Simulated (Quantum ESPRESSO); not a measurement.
# LuInN2 (invented, started as alpha-NaFeO2): band edges, effective masses and transport, part 3 of 8

Wanted: the gap, valleys, effective masses and constant-relaxation-time transport of LuInN2 (invented, started as alpha-NaFeO2).

Quantum ESPRESSO 7.5; DFT PBE, scalar-relativistic, plane waves, SSSP efficiency pseudopotentials.

So far, gap on the ground-state mesh (eV): step 2 (a first look on a coarse mesh) 1.82; step 3 (relaxation) 1.21. The relaxed cell has a = 3.387, c = 16.082 Å (conventional setting).

### 4. Ground state

The self-consistent density of the unstrained cell, on which its band runs build.

File scf.in:

```
 &control
    calculation='scf',
    prefix='x',
    outdir='./tmp',
    pseudo_dir='./pseudo',
    tprnfor=.true.,
    tstress=.true.,
 /
 &system
    ibrav=0,
    nat=4,
    ntyp=3,
    ecutwfc=60.0,
    ecutrho=480.0,
    occupations='fixed',
    nbnd=26,
 /
 &electrons
    conv_thr=1.0d-12,
    mixing_beta=0.7,
    electron_maxstep=100,
 /
ATOMIC_SPECIES
 In    114.8180  In.upf
 Lu    174.9668  Lu.upf
 N      14.0070  N.upf
CELL_PARAMETERS angstrom
     1.693300925    0.977627745    5.360695482
    -1.693300925    0.977627745    5.360695482
     0.000000000   -1.955255490    5.360695482
ATOMIC_POSITIONS crystal
 In     0.000000000   0.000000000   0.000000000
 Lu     0.500000000   0.500000000   0.500000000
 N      0.248737837   0.248737837   0.248737837
 N      0.751262163   0.751262163   0.751262163
K_POINTS automatic
 9 9 9 0 0 0
```

Started as:

```console
> OMP_NUM_THREADS=1 mpirun -n 4 pw.x -nk 4 -in scf.in > scf.out
```

What it wrote:

```text
[banner, memory and clock lines left out]
Program PWSCF v.7.5

     file In.upf: wavefunction(s)  5S renormalized
     file Lu.upf: wavefunction(s)  6S 0P 5D 0D 0F renormalized
     Message from routine setup:
     using ibrav=0 with symmetry is DISCOURAGED, use correct ibrav instead

     G-vector sticks info

     bravais-lattice index     =            0
     lattice parameter (alat)  =      10.7830  a.u.
     unit-cell volume          =     359.3161 (a.u.)^3
     number of atoms/cell      =            4
     number of atomic types    =            3
     number of electrons       =        48.00
     number of Kohn-Sham states=           26
     kinetic-energy cutoff     =      60.0000  Ry
     charge density cutoff     =     480.0000  Ry
     scf convergence threshold =      1.0E-12
     mixing beta               =       0.7000
     number of iterations used =            8  plain     mixing
     Exchange-correlation= PBE
                           (   1   4   3   4   0   0   0)

     celldm(1)=  10.783050  celldm(2)=   0.000000  celldm(3)=   0.000000
     celldm(4)=   0.000000  celldm(5)=   0.000000  celldm(6)=   0.000000

     crystal axes: (cart. coord. in units of alat)
               a(1) = (   0.296750   0.171329   0.939460 )
               a(2) = (  -0.296750   0.171329   0.939460 )
               a(3) = (   0.000000  -0.342658   0.939460 )

     reciprocal axes: (cart. coord. in units 2 pi/alat)
               b(1) = (  1.684917  0.972787  0.354814 )
               b(2) = ( -1.684917  0.972787  0.354814 )
               b(3) = ( -0.000000 -1.945575  0.354814 )

     PseudoPot. # 1 for In read from file:
     ./pseudo/In.upf
     Pseudo is Ultrasoft + core correction, Zval = 13.0
     Using radial grid of 1241 points,  6 beta functions with:
                l(1) =   0
                l(2) =   0
                l(3) =   1
                l(4) =   1
                l(5) =   2
                l(6) =   2
     Q(r) pseudized with 0 coefficients

     PseudoPot. # 2 for Lu read from file:
     ./pseudo/Lu.upf
     Pseudo is Projector augmented-wave + core cor, Zval = 25.0
     Shape of augmentation charge: BESSEL
     Using radial grid of 1118 points,  8 beta functions with:
                l(1) =   0
                l(2) =   0
                l(3) =   1
                l(4) =   1
                l(5) =   2
                l(6) =   2
                l(7) =   3
                l(8) =   3
     Q(r) pseudized with 0 coefficients

     PseudoPot. # 3 for N  read from file:
     ./pseudo/N.upf
     Pseudo is Ultrasoft + core correction, Zval =  5.0
     Using radial grid of 1085 points,  4 beta functions with:
                l(1) =   0
                l(2) =   0
                l(3) =   1
                l(4) =   1
     Q(r) pseudized with 0 coefficients

     atomic species   valence    mass     pseudopotential
     In               13.00   114.81800     In( 1.00)
     Lu               25.00   174.96680     Lu( 1.00)
     N                 5.00    14.00700     N ( 1.00)

     12 Sym. Ops., with inversion, found

   Cartesian axes

     site n.     atom                  positions (alat units)
         1        In     tau(   1) = (   0.0000000   0.0000000   0.0000000  )
         2        Lu     tau(   2) = (   0.0000000   0.0000000   1.4091904  )
         3        N      tau(   3) = (  -0.0000000   0.0000000   0.7010379  )
         4        N      tau(   4) = (   0.0000000  -0.0000000   2.1173428  )

     number of k points=    85
                       cart. coord. in units 2pi/alat
        k(    1) = (   0.0000000   0.0000000   0.0000000), wk =   0.0027435
        k(    2) = (  -0.0000000  -0.2161750   0.0394237), wk =   0.0164609
        k(    3) = (  -0.0000000  -0.4323500   0.0788475), wk =   0.0164609
        k(    4) = (  -0.0000000  -0.6485250   0.1182712), wk =   0.0164609
        k(    5) = (  -0.0000000  -0.8647000   0.1576950), wk =   0.0164609
        k(    6) = (  -0.1872130  -0.1080875   0.0788475), wk =   0.0164609
        k(    7) = (  -0.1872130  -0.3242625   0.1182712), wk =   0.0329218
        k(    8) = (  -0.1872130  -0.5404375   0.1576950), wk =   0.0329218
        k(    9) = (  -0.1872130  -0.7566125   0.1971187), wk =   0.0329218
        k(   10) = (  -0.1872130   0.9727875  -0.1182712), wk =   0.0329218
        k(   11) = (  -0.1872130   0.7566125  -0.0788475), wk =   0.0329218
        k(   12) = (  -0.1872130   0.5404375  -0.0394237), wk =   0.0329218
        k(   13) = (  -0.1872130   0.3242625  -0.0000000), wk =   0.0164609
        k(   14) = (  -0.3744261  -0.2161750   0.1576950), wk =   0.0164609
        k(   15) = (  -0.3744261  -0.4323500   0.1971187), wk =   0.0329218
        k(   16) = (  -0.3744261  -0.6485250   0.2365424), wk =   0.0329218
[...]
k(   78) = (  -0.0000000   1.5132249   0.0788475), wk =   0.0164609
        k(   79) = (  -0.0000000   1.2970499   0.1182712), wk =   0.0164609
        k(   80) = (  -0.1872130  -0.1080875   0.4336611), wk =   0.0164609
        k(   81) = (  -0.1872130   1.6213124   0.1182712), wk =   0.0329218
        k(   82) = (  -0.1872130   1.4051374   0.1576950), wk =   0.0329218
        k(   83) = (   1.3104912   0.7566125  -0.1971187), wk =   0.0164609
        k(   84) = (  -0.0000000  -0.0000000   0.4730849), wk =   0.0054870
        k(   85) = (   0.0000000   1.7293999   0.1576950), wk =   0.0164609

     Dense  grid:    63923 G-vectors     FFT dimensions: (  75,  75,  75)

     Smooth grid:    22597 G-vectors     FFT dimensions: (  54,  54,  54)

     Initial potential from superposition of free atoms

     starting charge      47.9925, renormalised to      48.0000
     Starting wfcs are   49 randomized atomic wfcs
     Checking if some PAW data can be deallocated...

     per-process dynamical memory:   102.3 Mb

     Self-consistent Calculation

     iteration #  1     ecut=    60.00 Ry     beta= 0.70
     Davidson diagonalization with overlap
     ethr =  1.00E-02,  avg # of iterations =  2.0

     total energy              =   -1264.86939428 Ry
     estimated scf accuracy    <       1.34775526 Ry

     iteration #  2     ecut=    60.00 Ry     beta= 0.70
     Davidson diagonalization with overlap
     ethr =  2.81E-03,  avg # of iterations =  5.1

     total energy              =   -1265.16228759 Ry
     estimated scf accuracy    <       2.38279014 Ry

     iteration #  3     ecut=    60.00 Ry     beta= 0.70
     Davidson diagonalization with overlap
     ethr =  2.81E-03,  avg # of iterations =  4.0

     total energy              =   -1265.59009280 Ry
     estimated scf accuracy    <       0.01167367 Ry

[...]
k =-0.1872 0.5404-0.0394 (  2812 PWs)   bands (ev):

[...]
18.0035  18.4924

          k =-0.1872 0.3243-0.0000 (  2812 PWs)   bands (ev):

[...]
17.5499  18.7283

          k =-0.3744-0.2162 0.1577 (  2819 PWs)   bands (ev):

[...]
17.7663  18.2438

          k =-0.3744-0.4323 0.1971 (  2815 PWs)   bands (ev):

[...]
17.9873  18.4031

          k =-0.3744-0.6485 0.2365 (  2814 PWs)   bands (ev):

[...]
18.0086  19.0914

          k =-0.3744 1.0809-0.0788 (  2831 PWs)   bands (ev):

[...]
k =-0.3744 0.8647-0.0394 (  2829 PWs)   bands (ev):

[...]
k =-0.3744 0.6485-0.0000 (  2818 PWs)   bands (ev):

[...]
k =-0.5616-0.3243 0.2365 (  2824 PWs)   bands (ev):

[...]
k =-0.5616-0.5404 0.2760 (  2832 PWs)   bands (ev):

[...]
k =-0.5616 1.1890-0.0394 (  2829 PWs)   bands (ev):

[...]
k =-0.5616 0.9728-0.0000 (  2840 PWs)   bands (ev):

[...]
k =-0.7489-0.4323 0.3154 (  2823 PWs)   bands (ev):

[...]
k =-0.7489 1.2970-0.0000 (  2822 PWs)   bands (ev):

[...]
k =-0.0000-0.0000 0.1183 (  2818 PWs)   bands (ev):

[...]
k =-0.0000-0.2162 0.1577 (  2803 PWs)   bands (ev):

[...]
k = 0.0000 1.0809-0.0788 (  2815 PWs)   bands (ev):

[...]
k = 0.0000 0.8647-0.0394 (  2833 PWs)   bands (ev):

[...]
k = 0.0000 0.6485-0.0000 (  2812 PWs)   bands (ev):

[...]
k =-0.0000 0.4323 0.0394 (  2821 PWs)   bands (ev):

[...]
k =-0.1872 1.1890-0.0394 (  2814 PWs)   bands (ev):

[...]
k =-0.1872 0.9728-0.0000 (  2823 PWs)   bands (ev):

[...]
k =-0.1872 0.7566 0.0394 (  2816 PWs)   bands (ev):

[...]
k =-0.1872 0.5404 0.0788 (  2816 PWs)   bands (ev):

[...]
k =-0.3744 1.2970-0.0000 (  2827 PWs)   bands (ev):

[...]
k =-0.3744 1.0809 0.0394 (  2836 PWs)   bands (ev):

[...]
k =-0.3744 0.8647 0.0788 (  2831 PWs)   bands (ev):

[...]
k =-0.3744 0.6485 0.1183 (  2816 PWs)   bands (ev):

[...]
k =-0.5616 1.4051 0.0394 (  2826 PWs)   bands (ev):

[...]
k =-0.5616 1.1890 0.0788 (  2832 PWs)   bands (ev):

[...]
k =-0.5616 0.9728 0.1183 (  2835 PWs)   bands (ev):

[...]
k =-0.5616 0.7566 0.1577 (  2824 PWs)   bands (ev):

[...]
k = 0.9361 0.5404-0.2760 (  2823 PWs)   bands (ev):

[...]
k = 0.9361 0.3243-0.2365 (  2826 PWs)   bands (ev):

[...]
k = 0.9361 0.1081-0.1971 (  2833 PWs)   bands (ev):

[...]
k = 0.7489 0.4323-0.1971 (  2826 PWs)   bands (ev):

[...]
k = 0.7489 0.2162-0.1577 (  2826 PWs)   bands (ev):

[...]
k = 0.5616 0.3243-0.1183 (  2820 PWs)   bands (ev):

[...]
k =-0.0000-0.2162 0.2760 (  2800 PWs)   bands (ev):

[...]
k =-0.0000-0.4323 0.3154 (  2814 PWs)   bands (ev):

[...]
k = 0.0000 1.2970-0.0000 (  2828 PWs)   bands (ev):

[...]
k = 0.0000 1.0809 0.0394 (  2825 PWs)   bands (ev):

[...]
k =-0.0000 0.8647 0.0788 (  2828 PWs)   bands (ev):

[...]
k =-0.1872-0.1081 0.3154 (  2809 PWs)   bands (ev):

[...]
k =-0.1872-0.3243 0.3548 (  2806 PWs)   bands (ev):

[...]
k =-0.1872 1.4051 0.0394 (  2816 PWs)   bands (ev):

[...]
k =-0.1872 1.1890 0.0788 (  2817 PWs)   bands (ev):

[...]
k =-0.1872 0.9728 0.1183 (  2822 PWs)   bands (ev):

[...]
k =-0.3744-0.2162 0.3942 (  2811 PWs)   bands (ev):

[...]
k =-0.3744 1.5132 0.0788 (  2818 PWs)   bands (ev):

[...]
k =-0.3744 1.2970 0.1183 (  2823 PWs)   bands (ev):

[...]
k =-0.3744 1.0809 0.1577 (  2827 PWs)   bands (ev):

[...]
k = 1.1233 0.6485-0.2365 (  2816 PWs)   bands (ev):

[...]
k = 1.1233 0.4323-0.1971 (  2821 PWs)   bands (ev):

[...]
k = 0.9361 0.5404-0.1577 (  2816 PWs)   bands (ev):

[...]
k =-0.0000 0.0000 0.3548 (  2791 PWs)   bands (ev):

[...]
k =-0.0000-0.2162 0.3942 (  2805 PWs)   bands (ev):

[...]
k =-0.0000 1.5132 0.0788 (  2817 PWs)   bands (ev):

[...]
17.4269  18.1610

          k =-0.0000 1.2970 0.1183 (  2811 PWs)   bands (ev):

[...]
17.4038  17.9341

          k =-0.1872-0.1081 0.4337 (  2799 PWs)   bands (ev):

[...]
18.0086  18.1537

          k =-0.1872 1.6213 0.1183 (  2808 PWs)   bands (ev):

[...]
17.7966  18.6839

          k =-0.1872 1.4051 0.1577 (  2824 PWs)   bands (ev):

[...]
17.6677  18.3665

          k = 1.3105 0.7566-0.1971 (  2819 PWs)   bands (ev):

[...]
1.0615   1.3581   2.3074   9.4225  11.1041  11.3566  11.3614  11.4465
    11.4845  11.4982  11.5392  11.9946  12.7484  12.9506  13.7983  13.8356
    17.7174  18.0582

          k =-0.0000-0.0000 0.4731 (  2800 PWs)   bands (ev):

   -39.9187 -10.8502 -10.4034 -10.4034   0.7285   0.9061   0.9061   1.0032
     1.0634   1.0634   1.3303   9.9877  11.3410  11.3410  11.4181  11.4449
    11.4980  11.4980  11.5665  12.0771  12.6282  12.6282  14.6947  14.6947
    17.6018  18.3691

          k = 0.0000 1.7294 0.1577 (  2794 PWs)   bands (ev):

   -39.9153 -10.8325 -10.4779 -10.4184   0.6161   0.8057   0.9381   0.9705
     1.0572   1.2353   1.6181   9.8084  11.3020  11.3454  11.4110  11.4318
    11.4944  11.5404  11.6664  11.7916  12.7464  13.1673  13.8741  14.3857
    17.9388  18.2873

     highest occupied, lowest unoccupied level (ev):    14.6947   15.9048

!    total energy              =   -1265.59867741 Ry
     estimated scf accuracy    <          9.1E-13 Ry

     The total energy is the sum of the following terms:
     one-electron contribution =    -437.03801571 Ry
     hartree contribution      =     219.76153665 Ry
     xc contribution           =    -100.28600733 Ry
     ewald contribution        =    -455.67833911 Ry
     one-center paw contrib.   =    -492.35785192 Ry

     convergence has been achieved in  15 iterations

     Forces acting on atoms (cartesian axes, Ry/au):

     atom    1 type  1   force =    -0.00000000   -0.00000000    0.00000000
     atom    2 type  2   force =    -0.00000000    0.00000000   -0.00000000
     atom    3 type  3   force =     0.00000000    0.00000000    0.00004327
     atom    4 type  3   force =     0.00000000    0.00000000   -0.00004327

     Total force =     0.000061     Total SCF correction =     0.000000

     Computing stress (Cartesian axis) and pressure

          total   stress  (Ry/bohr**3)                   (kbar)     P=       -0.09
  -0.00000097  -0.00000000   0.00000000           -0.14       -0.00        0.00
  -0.00000000  -0.00000097   0.00000000           -0.00       -0.14        0.00
   0.00000000   0.00000000   0.00000009            0.00        0.00        0.01

     XML data file, charge density, pseudopotentials, collected wavefunctions
```

The job ended after 68 s (4 MPI ranks of Intel Xeon 6975P-C (Granite Rapids), shared host; peak memory 0.27 GiB).

This step gave:

| Item | Value |
| --- | --- |
| pressure | -0.009000 GPa |

At this level the gap is 1.21 eV on the k-mesh of the self-consistent run, which can miss the band edges.

(Continued in part 4 of 8.)

[Launcher and loader lines and one remark on files are left out of these logs.]

[Logs are printed without paths, hosts, clocks, repeated set-up lines and the standing remarks that a program may print on its own settings, such as how far it seeks lower states.]

[Hosts, paths, dates, database ids (printed as entryN), source tags and the programs' standing remarks are cut or masked in the printed files.]
